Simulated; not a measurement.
# 1T-TiS2 monolayer in a perpendicular field, part 3 of 4

What dipole does a perpendicular field induce in the 1T-TiS2 monolayer? A positive field points along +c.

Plane-wave DFT, PBE-D3(BJ), built-in PAW (the session's first sound run).

So far. Step 7 (Single point, field -0.2 V/Å): The dipole is -0.0527 e·Å. Step 8 (Atoms held, field 0.35 V/Å): The dipole is 0.0922 e·Å.

## 9. Response, atoms held

This step: plane-wave DFT, PBE-D3(BJ), built-in PAW; response to a field along the normal, atoms held.

The dipoles give the slope, and the difference of two potentials shows where the field is screened.

This step gave:

```
equivalent conductor thickness p/(ε₀AE) : 4.845 Å
distance between the outer atoms        : 2.863 Å
```

Table of dipole of the cell by applied field:

```
applied field (V/Å)  dipole of the cell (e·Å)
             -0.200                   -0.0527
             -0.100                   -0.0263
              0.000                   -1.9e-6
              0.100                    0.0263
              0.200                    0.0527
              0.350                    0.0922
```

Local field over the applied field, running mean. From the potentials at -0.1 and 0.1 V/Å; running mean over 2.5 Å. Local field over applied field against z:

```
z (Å)  local field over applied field
 4.06                           1.000
 4.49                           0.999
 4.93                           0.998
 5.36                           0.994
 5.80                           0.984
 6.23                           0.960
 6.66                           0.906
 7.10                           0.806
 7.53                           0.663
 7.97                           0.507
 8.40                           0.350
 8.84                           0.210
 9.27                           0.111
 9.71                          0.0597
10.14                          0.0387
10.72                          0.0387
11.16                          0.0597
11.59                           0.111
12.03                           0.210
12.46                           0.350
12.89                           0.507
13.33                           0.663
13.76                           0.806
14.20                           0.906
14.63                           0.960
15.07                           0.984
15.50                           0.994
15.94                           0.998
16.37                           0.999
16.81                           1.000
```

Electrons, planar mean, per unit field. Table of induced electron density by z:

| z (Å) | induced electron density (e/Å³ per V/Å) |
| --- | --- |
| 4.5 | 2.9e-6 |
| 5.0 | 1.0e-5 |
| 5.5 | 3.3e-5 |
| 6.0 | 1.1e-4 |
| 6.5 | 3.2e-4 |
| 7.0 | 9.1e-4 |
| 7.5 | 0.00223 |
| 8.0 | 0.00379 |
| 8.5 | 0.00255 |
| 9.0 | 5.5e-4 |
| 9.5 | 4.7e-4 |
| 10.0 | -7.4e-4 |
| 10.5 | 1.4e-4 |
| 11.0 | 5.8e-4 |
| 11.5 | -6.9e-4 |
| 12.0 | -7.1e-4 |
| 12.5 | -0.00328 |
| 13.0 | -0.00349 |
| 13.5 | -0.00178 |
| 14.0 | -6.9e-4 |
| 14.5 | -2.4e-4 |
| 15.0 | -7.9e-5 |
| 15.5 | -2.4e-5 |
| 16.0 | -7.2e-6 |
| 16.5 | -2.1e-6 |

By hand: between -0.1 and 0.1 V/Å the dipole changes by 0.05266 e·Å, a slope of 0.2633 e·Å²/V. A perfect conductor of thickness t has p = ε₀AEt, so t = 180.95 × 0.2633 / 9.833 = 4.85 Å (e/ε₀ = 180.95 V·Å, A in Å²).

The induced dipole is that of a conductor 4.85 Å thick.

## 10. Field on, atoms free, field 0.1 V/Å

This step: plane-wave DFT, PBE-D3(BJ), built-in PAW.

Now the atoms may follow the field. A weak field makes forces of meV/Å to tens of meV/Å, so the force tolerance is set well below the usual one.

File input.yaml:

```yaml
crystal:
  lattice:
    - [3.3695376782, 0.0, 0.0]
    - [-1.6847688391, 2.9181052283, 0.0]
    - [0.0, 0.0, 20.8633818992]
  atoms:
    - { symbol: S, position: [0.6666666667, 0.3333333333, 0.4313778103] }
    - { symbol: Ti, position: [0.0, 0.0, 0.5] }
    - { symbol: S, position: [0.3333333333, 0.6666666667, 0.5686221897] }
kpoints:
  mp_grid: { grid: [12, 12, 1] }
hamiltonian:
  xc: pbe
  dispersion: d3bj
scf:
  occupations: { method: fermi_dirac, width: 0.02585 }
  convergence: { dr2_threshold: 1.0e-10 }
efield:
  axis: 3
  dipole_correction: true
  ramp_position: 0.9401
  ramp_width: 0.1198
  amplitude: 0.1
relax:
  f_tol: 0.001
  max_steps: 60
output:
  write_potential: true
  write_density: true
  volumetric_format: npy
```

Command:

```
dft run input.yaml --threads 2 --pin off --max-ram 3072MiB --backend cpu --events-out ev --progress --plain --runs-dir out
```

Numbers of over 12 decimals in the logs are rounded to 6 here.

The log of the run:

```text
[...]
Crystal: 3 atoms, lattice volume = 205.143 Å³
Basis set: ecut = 420 eV, 4029 PW (Γ), exchange–correlation on 48×48×288 points (8 copies of the dense FFT grid, shifted against one another)
Bands: 16, of which v1, the nominal top of the filled ones, is band 12 counted from 1 (11 counted from 0)
Symmetry: 6 space group operations
k-points: 19 of 144 (time reversal used)
[...]
SCF iter   1: F=—  HF=-4309.421411 eV  |F-HF|=—  |Δ(HF+E_count)|=         —  Δρ=3.71e-2  dr2=3.67e0  ethr=3.10e-3  p=0.027 e·Å  D=2.42e-2 V/Å  ΔV_dip=-0.50 eV  dr2_dipole=2.14e-5  V_vac-E_F(+/−)=7.74/6.48 eV  ⟨swp⟩=10.0  Hψ=2167  notcnv=0
[...]
SCF iter  11: F=-4308.516766 eV  HF=-4308.516766 eV  |F-HF|=5.53e-10  |Δ(HF+E_count)|=  7.95e-10  Δρ=1.55e-7  dr2=4.42e-11  ethr=1.00e-12  p=0.026 e·Å  D=2.32e-2 V/Å  ΔV_dip=-0.48 eV  dr2_dipole=1.88e-12  V_vac-E_F(+/−)=6.34/5.05 eV  ⟨swp⟩=6.8  Hψ=1774  notcnv=0
SCF 1 converged in 11 iterations: F = -4308.516766 eV  dr2 = 4.42e-11
[...]
relax step   1: F+E_penalty+E_count = -4308.51676630 eV  Δ(F+E_penalty+E_count) = +0.000e0 eV  max|allowed force component| = 2.884e-2 eV/Å  Δτ_max = 0.0000 Å  (11 SCF iters, accepted)
[...]
SCF iter   7: F=-4308.516793 eV  HF=-4308.516793 eV  |F-HF|=4.91e-10  |Δ(HF+E_count)|=   1.74e-9  Δρ=7.88e-8  dr2=1.44e-11  ethr=1.00e-12  p=0.027 e·Å  D=2.36e-2 V/Å  ΔV_dip=-0.49 eV  dr2_dipole=6.39e-13  V_vac-E_F(+/−)=6.34/5.06 eV  ⟨swp⟩=7.0  Hψ=1560  notcnv=0
SCF 2 converged in 7 iterations: F = -4308.516793 eV  dr2 = 1.44e-11
relax step   2: F+E_penalty+E_count = -4308.51679296 eV  Δ(F+E_penalty+E_count) = -2.666e-5 eV  max|allowed force component| = 8.572e-3 eV/Å  Δτ_max = 0.0009 Å  (7 SCF iters, accepted)
SCF iter   1: F=—  HF=-4308.516789 eV  |F-HF|=—  |Δ(HF+E_count)|=         —  Δρ=2.51e-5  dr2=2.77e-6  ethr=1.15e-7  p=0.027 e·Å  D=2.36e-2 V/Å  ΔV_dip=-0.49 eV  dr2_dipole=6.59e-7  V_vac-E_F(+/−)=6.34/5.06 eV  ⟨swp⟩=2.0  Hψ=716  notcnv=0
[...]
SCF iter   6: F=-4308.516795 eV  HF=-4308.516795 eV  |F-HF|=7.05e-10  |Δ(HF+E_count)|=   1.18e-9  Δρ=1.05e-7  dr2=2.33e-11  ethr=1.00e-12  p=0.027 e·Å  D=2.37e-2 V/Å  ΔV_dip=-0.49 eV  dr2_dipole=7.99e-14  V_vac-E_F(+/−)=6.34/5.06 eV  ⟨swp⟩=7.8  Hψ=1657  notcnv=0
SCF 3 converged in 6 iterations: F = -4308.516795 eV  dr2 = 2.33e-11
relax step   3: F+E_penalty+E_count = -4308.51679535 eV  Δ(F+E_penalty+E_count) = -2.385e-6 eV  max|allowed force component| = 1.557e-3 eV/Å  Δτ_max = 0.0004 Å  (6 SCF iters, accepted)
SCF iter   1: F=—  HF=-4308.516778 eV  |F-HF|=—  |Δ(HF+E_count)|=         —  Δρ=5.56e-6  dr2=1.68e-7  ethr=1.08e-8  p=0.027 e·Å  D=2.37e-2 V/Å  ΔV_dip=-0.49 eV  dr2_dipole=2.05e-9  V_vac-E_F(+/−)=6.34/5.06 eV  ⟨swp⟩=2.0  Hψ=709  notcnv=0
[...]
SCF iter   5: F=-4308.516795 eV  HF=-4308.516795 eV  |F-HF|=1.60e-10  |Δ(HF+E_count)|=  4.11e-10  Δρ=6.64e-8  dr2=8.79e-12  ethr=1.00e-12  p=0.027 e·Å  D=2.37e-2 V/Å  ΔV_dip=-0.49 eV  dr2_dipole=1.94e-13  V_vac-E_F(+/−)=6.34/5.06 eV  ⟨swp⟩=7.9  Hψ=1696  notcnv=0
SCF 4 converged in 5 iterations: F = -4308.516795 eV  dr2 = 8.79e-12
relax step   4: F+E_penalty+E_count = -4308.51679547 eV  Δ(F+E_penalty+E_count) = -1.241e-7 eV  max|allowed force component| = 3.639e-4 eV/Å  Δτ_max = 0.0001 Å  (5 SCF iters, accepted)
[...]
the band table was solved once a step of the walk had ended and its energy, with any forces and stress, was formed, with the checks that follow a solve (2064 applications of the Hamiltonian). They found nothing against the state; the energy, forces and stress were not computed again (output.eigenvalues in the input reference)
SCF converged after 5 iterations
Free energy (F): -4308.516795 eV
[...]
Internal energy: -4308.515187 eV  (E = F + TS)
E sigma→0 (E₀):  -4308.515991 eV
Entropy (-TS):   -0.001608 eV (-0.536 meV/atom)
Fermi energy:    -1.939272 eV
Dipole field:    D = 0.023712 V/Å  (p = 0.026882 e·Å, saw-weighted, corrected)
Work function:   not extracted (applied field tilts the vacuum); planar V_es + V_field profile in the machine report
[...]
--- Forces (eV/Å), atoms counted from 1 ---
  atom   1  S      0.00000000    -0.00000000     0.00036340
  atom   2  Ti    -0.00000000     0.00000000    -0.00014745
  atom   3  S     -0.00000000     0.00000000    -0.00021737
  max |Σ_I F_I| component: 1.42e-6 eV/Å
--- Band table (eV; the first three rows and the last of 19) ---
  k-point 0: bands = [... 8 lower, -4.6715, -3.4696, -1.8600, -1.8600, -1.4642, -1.4642, -0.8932, 1.7334]
  k-point 1: bands = [... 8 lower, -4.6429, -3.2428, -2.5927, -2.2809, -1.2967, -1.0599, -0.7117, 1.4325]
  k-point 2: bands = [... 8 lower, -4.5781, -3.7505, -2.9831, -2.7744, -1.3808, -0.6317, -0.4110, 1.0072]
  k-point 18: bands = [... 8 lower, -6.0440, -4.6745, -4.4203, -4.4043, -0.7112, -0.2879, -0.2851, 1.3439]
--- Relaxed structure (4 steps of the walk, 4 accepted, 0 SCFs on fresh bases) ---
  F+E_penalty+E_count = -4308.51679547 eV   max|allowed force component| = 3.639e-4 eV/Å
  atoms:
    - { symbol: S, position: [0.666667, 0.333333, 0.431330] }
    - { symbol: Ti, position: [0, 0, 0.500062] }
    - { symbol: S, position: [0.333333, 0.666667, 0.568608] }
```

Wall time 16 s (2 threads of Arm Neoverse N1, shared host); peak memory 0.4 GiB; 32 s of CPU time.

Hardly anything moved in the relaxation; the energy changed by under 0.2 meV an atom.

This step gave:

```yaml
energy_at_zero_smearing: -4308.5160 eV
dipole_along_the_normal: 0.02688 e·Å
```

The relaxation took 4 steps and lowered the energy by 2.9e-5 eV; the largest force on the free atoms ends at 3.6e-4 eV/Å.

The dipole is 0.0269 e·Å.

## 11. Relaxing in the field, field -0.1 V/Å

The opposite sign, again from the field-free geometry; the difference of the two cancels what relaxes without a field.

input.yaml, as its differences from that of step 10:

```diff
@@ -22,3 +22,3 @@
   ramp_width: 0.1198
-  amplitude: 0.1
+  amplitude: -0.1
 relax:
```

The log of the run:

```text
[...]
Crystal: 3 atoms, lattice volume = 205.143 Å³
Basis set: ecut = 420 eV, 4029 PW (Γ), exchange–correlation on 48×48×288 points (8 copies of the dense FFT grid, shifted against one another)
Bands: 16, of which v1, the nominal top of the filled ones, is band 12 counted from 1 (11 counted from 0)
Symmetry: 6 space group operations
k-points: 19 of 144 (time reversal used)
[...]
k-point 18: bands = [... 8 lower, -6.0440, -4.6745, -4.4203, -4.4043, -0.7112, -0.2879, -0.2851, 1.3439]
--- Relaxed structure (4 steps of the walk, 4 accepted, 0 SCFs on fresh bases) ---
  F+E_penalty+E_count = -4308.51679547 eV   max|allowed force component| = 3.642e-4 eV/Å
  atoms:
    - { symbol: S, position: [0.666667, 0.333333, 0.431392] }
    - { symbol: Ti, position: [0, 0, 0.499938] }
    - { symbol: S, position: [0.333333, 0.666667, 0.568670] }
[key lines of the parts left out:]
SCF converged after 5 iterations
Free energy (F): -4308.516795 eV
Fermi energy:    -1.939272 eV
Dipole field:    D = -0.023712 V/Å  (p = -0.026882 e·Å, saw-weighted, corrected)
```

It took 16 s on 2 threads; peak memory 0.4 GiB; 32 s of CPU time.

Hardly anything moved in the relaxation; the energy changed by under 0.2 meV an atom.

Numbers from this step:

- dipole along the normal: -0.02688 e·Å

The relaxation took 4 steps and lowered the energy by 2.9e-5 eV; the largest force on the free atoms ends at 3.6e-4 eV/Å.

The dipole is -0.0269 e·Å.

## 12. Response, atoms relaxed

This step: plane-wave DFT, PBE-D3(BJ), built-in PAW; response to a field along the normal, atoms relaxed.

The same analysis on the two relaxed runs holds the ionic part too; their mesh is coarser, so small differences from the held value can come from that.

Numbers from this step:

```
equivalent conductor thickness p/(ε₀AE) : 4.947 Å
distance between the outer atoms        : 2.864 Å
```

Dipole of the cell against applied field:

```csv
applied field (V/Å),dipole of the cell (e·Å)
-0.1000,-0.0269
0.1000,0.0269
```

Local field over the applied field, running mean. From the potentials at -0.1 and 0.1 V/Å; running mean over 2.5 Å. The local field over applied field by z:

z (Å), local field over applied field and a bar from the least value:
```
      4.5      0.999 ##############################
      5.0      0.997 ##############################
      5.5      0.992 ##############################
      6.0      0.974 #############################
      6.5      0.924 ############################
      7.0      0.799 ########################
      7.5      0.664 #####################
      8.0      0.533 #################
      8.5      0.413 ##############
      9.0      0.190 ########
      9.5      0.032 ###
     10.0     -0.083 
     10.5     -0.064 #
     11.0     -0.062 #
     11.5      0.066 ####
     12.0      0.248 #########
     12.5      0.460 ###############
     13.0      0.566 ##################
     13.5      0.698 ######################
     14.0      0.842 ##########################
     14.5      0.943 ############################
     15.0      0.981 #############################
     15.5      0.994 ##############################
     16.0      0.998 ##############################
     16.5      0.999 ##############################
```

Electrons, planar mean, per unit field. Induced electron density against z:

```
z (Å)  induced electron density (e/Å³ per V/Å)
 4.06                                   1.1e-6
 4.49                                   3.1e-6
 4.93                                   8.0e-6
 5.36                                   2.5e-5
 5.80                                   6.8e-5
 6.23                                   1.9e-4
 6.66                                   4.9e-4
 7.10                                  0.00122
 7.53                                  0.00284
 7.97                                  0.00550
 8.40                                  0.00563
 8.84                                   2.7e-5
 9.27                                 -0.00158
 9.71                                  -0.0134
10.14                                  -0.0221
10.72                                   0.0221
11.16                                   0.0134
11.59                                  0.00158
12.03                                  -2.7e-5
12.46                                 -0.00563
12.89                                 -0.00550
13.33                                 -0.00284
13.76                                 -0.00122
14.20                                  -4.9e-4
14.63                                  -1.9e-4
15.07                                  -6.8e-5
15.50                                  -2.5e-5
15.94                                  -8.0e-6
16.37                                  -3.1e-6
16.81                                  -1.1e-6
```

The induced dipole is that of a conductor 4.95 Å thick.

## 13. Same geometry, cutoff 420 eV, functional LDA

This step: plane-wave DFT, LDA, built-in PAW.

The geometry is kept and the functional is LDA; other changes against the main runs: SCF threshold 1.0e-10 → 1.0e-09 eV, k-mesh 18×18×1 → 6×6×1 and no dispersion term, which doesn't act on the electrons.

input.yaml, the sections that differ from step 11:

```yaml
kpoints:
  mp_grid: { grid: [6, 6, 1] }
hamiltonian:
  xc: lda
scf:
  occupations: { method: fermi_dirac, width: 0.02585 }
  convergence: { dr2_threshold: 1.0e-09 }
efield:
  axis: 3
  dipole_correction: true
  ramp_position: 0.9401
  ramp_width: 0.1198
  amplitude: 0.1
# crystal, output: as in step 11
# relax: removed
```

The log of the run:

```text
[...]
Crystal: 3 atoms, lattice volume = 205.143 Å³
Basis set: ecut = 420 eV, 4029 PW (Γ)
Bands: 16, of which v1, the nominal top of the filled ones, is band 12 counted from 1 (11 counted from 0)
Symmetry: 6 space group operations
k-points: 7 of 36 (time reversal used)
[...]
SCF iter   1: F=—  HF=-4194.197069 eV  |F-HF|=—  |Δ(HF+E_count)|=         —  Δρ=3.61e-2  dr2=3.42e0  ethr=3.10e-3  p=0.027 e·Å  D=2.42e-2 V/Å  ΔV_dip=-0.50 eV  dr2_dipole=1.61e-5  V_vac-E_F(+/−)=7.97/6.71 eV  ⟨swp⟩=9.9  Hψ=779  notcnv=0
[...]
SCF iter  10: F=-4193.257650 eV  HF=-4193.257650 eV  |F-HF|=3.61e-10  |Δ(HF+E_count)|=  4.68e-10  Δρ=5.50e-7  dr2=7.47e-10  ethr=4.17e-12  p=0.026 e·Å  D=2.33e-2 V/Å  ΔV_dip=-0.49 eV  dr2_dipole=1.36e-11  V_vac-E_F(+/−)=6.57/5.29 eV  ⟨swp⟩=3.1  Hψ=403  notcnv=0
SCF 1 converged in 10 iterations: F = -4193.257650 eV  dr2 = 7.47e-10
[...]
SCF converged after 10 iterations
Free energy (F): -4193.257650 eV
[...]
Internal energy: -4193.254512 eV  (E = F + TS)
E sigma→0 (E₀):  -4193.256081 eV
Entropy (-TS):   -0.003138 eV (-1.046 meV/atom)
Fermi energy:    -2.174988 eV
Dipole field:    D = 0.023313 V/Å  (p = 0.026429 e·Å, saw-weighted, corrected)
Work function:   not extracted (applied field tilts the vacuum); planar V_es + V_field profile in the machine report
[...]
--- Band table (eV; the first three rows and the last of 7) ---
  k-point 0: bands = [... 8 lower, -4.8735, -3.6900, -2.0569, -2.0569, -1.7169, -1.7169, -1.1550, 1.5451]
  k-point 1: bands = [... 8 lower, -4.7758, -3.9783, -3.1842, -2.9940, -1.6380, -0.8677, -0.6624, 0.7921]
  k-point 2: bands = [... 8 lower, -5.4781, -4.7692, -3.6688, -3.4823, -2.0276, -0.5943, -0.3059, 1.2700]
  k-point 6: bands = [... 8 lower, -6.2858, -4.8999, -4.6068, -4.5879, -0.9751, -0.5326, -0.5317, 1.1484]
```

Elapsed: 3 s, on 2 threads; peak memory 0.34 GiB; 5.8 s of CPU time.

This step gave:

| Item | Value |
| --- | --- |
| energy at zero smearing | -4193.2561 eV |
| dipole along the normal | 0.02643 e·Å |

The dipole is 0.0264 e·Å.

## 14. Same geometry, cutoff 420 eV, functional LDA (run 2)

The same run in the opposite field.

input.yaml, as its differences from that of step 13:

```diff
@@ -21,3 +21,3 @@
   ramp_width: 0.1198
-  amplitude: 0.1
+  amplitude: -0.1
 output:
```

The log of the run:

```text
[...]
Crystal: 3 atoms, lattice volume = 205.143 Å³
Basis set: ecut = 420 eV, 4029 PW (Γ)
Bands: 16, of which v1, the nominal top of the filled ones, is band 12 counted from 1 (11 counted from 0)
Symmetry: 6 space group operations
k-points: 7 of 36 (time reversal used)
[...]
--- Band table (eV; the first three rows and the last of 7) ---
  k-point 0: bands = [... 8 lower, -4.8735, -3.6900, -2.0569, -2.0569, -1.7169, -1.7169, -1.1551, 1.5451]
  k-point 1: bands = [... 8 lower, -4.7758, -3.9783, -3.1842, -2.9940, -1.6380, -0.8677, -0.6624, 0.7921]
  k-point 2: bands = [... 8 lower, -5.4781, -4.7692, -3.6688, -3.4823, -2.0276, -0.5943, -0.3059, 1.2700]
  k-point 6: bands = [... 8 lower, -6.2858, -4.8999, -4.6068, -4.5879, -0.9751, -0.5326, -0.5317, 1.1484]
[key lines of the parts left out:]
SCF converged after 10 iterations
Free energy (F): -4193.257650 eV
Fermi energy:    -2.174990 eV
Dipole field:    D = -0.023311 V/Å  (p = -0.026428 e·Å, saw-weighted, corrected)
```

It took 3.1 s on 2 threads; peak memory 0.34 GiB.

The dipole is -0.0264 e·Å.

## 15. Response at this level

This step: plane-wave DFT, LDA, built-in PAW; response to a field along the normal, atoms held.

The two signs of the field give the slope at this level.

This step gave:

| Item | Value |
| --- | --- |
| equivalent conductor thickness p/(ε₀AE) | 4.864 Å |
| distance between the outer atoms | 2.863 Å |

The induced dipole is that of a conductor 4.86 Å thick.

## 16. Same geometry, cutoff 420 eV, functional PBE

This step: plane-wave DFT, PBE, built-in PAW.

The geometry is kept and the functional is PBE; other changes against the main runs: SCF threshold 1.0e-10 → 1.0e-09 eV, k-mesh 18×18×1 → 6×6×1 and no dispersion term, which doesn't act on the electrons.

input.yaml, as its differences from that of step 14:

```diff
@@ -12,3 +12,3 @@
 hamiltonian:
-  xc: lda
+  xc: pbe
 scf:
@@ -21,3 +21,3 @@
   ramp_width: 0.1198
-  amplitude: -0.1
+  amplitude: 0.1
 output:
```

The log of the run:

```text
[...]
Crystal: 3 atoms, lattice volume = 205.143 Å³
Basis set: ecut = 420 eV, 4029 PW (Γ)
Bands: 16, of which v1, the nominal top of the filled ones, is band 12 counted from 1 (11 counted from 0)
Symmetry: 6 space group operations
k-points: 7 of 36 (time reversal used)
[...]
--- Band table (eV; the first three rows and the last of 7) ---
  k-point 0: bands = [... 8 lower, -4.6801, -3.4791, -1.8789, -1.8789, -1.4554, -1.4554, -0.8853, 1.7327]
  k-point 1: bands = [... 8 lower, -4.5871, -3.7634, -2.9935, -2.7857, -1.3750, -0.6296, -0.4054, 1.0101]
  k-point 2: bands = [... 8 lower, -5.2639, -4.5804, -3.4817, -3.2866, -1.7591, -0.3443, -0.0458, 1.4803]
  k-point 6: bands = [... 8 lower, -6.0589, -4.6900, -4.4279, -4.4085, -0.7019, -0.2798, -0.2787, 1.3515]
[key lines of the parts left out:]
SCF converged after 11 iterations
Free energy (F): -4307.658112 eV
Fermi energy:    -1.921057 eV
Dipole field:    D = 0.023192 V/Å  (p = 0.026292 e·Å, saw-weighted, corrected)
```

Elapsed: 3.2 s, on 2 threads; peak memory 0.34 GiB.

The dipole is 0.0263 e·Å.

[end of part 3 of 4]

[Logs are printed without paths, hosts, clocks, repeated set-up lines and the standing remarks that a program may print on its own settings, such as how far it seeks lower states.]

[Hosts, paths, dates, database ids (printed as entryN), source tags and the programs' standing remarks are cut or masked in the printed files.]

[Maps of the electrostatic potential energy from the program leave out the sawtooth potential of an applied field or a dipole correction, so their vacuum need not be flat; planar profiles and work functions include it.]
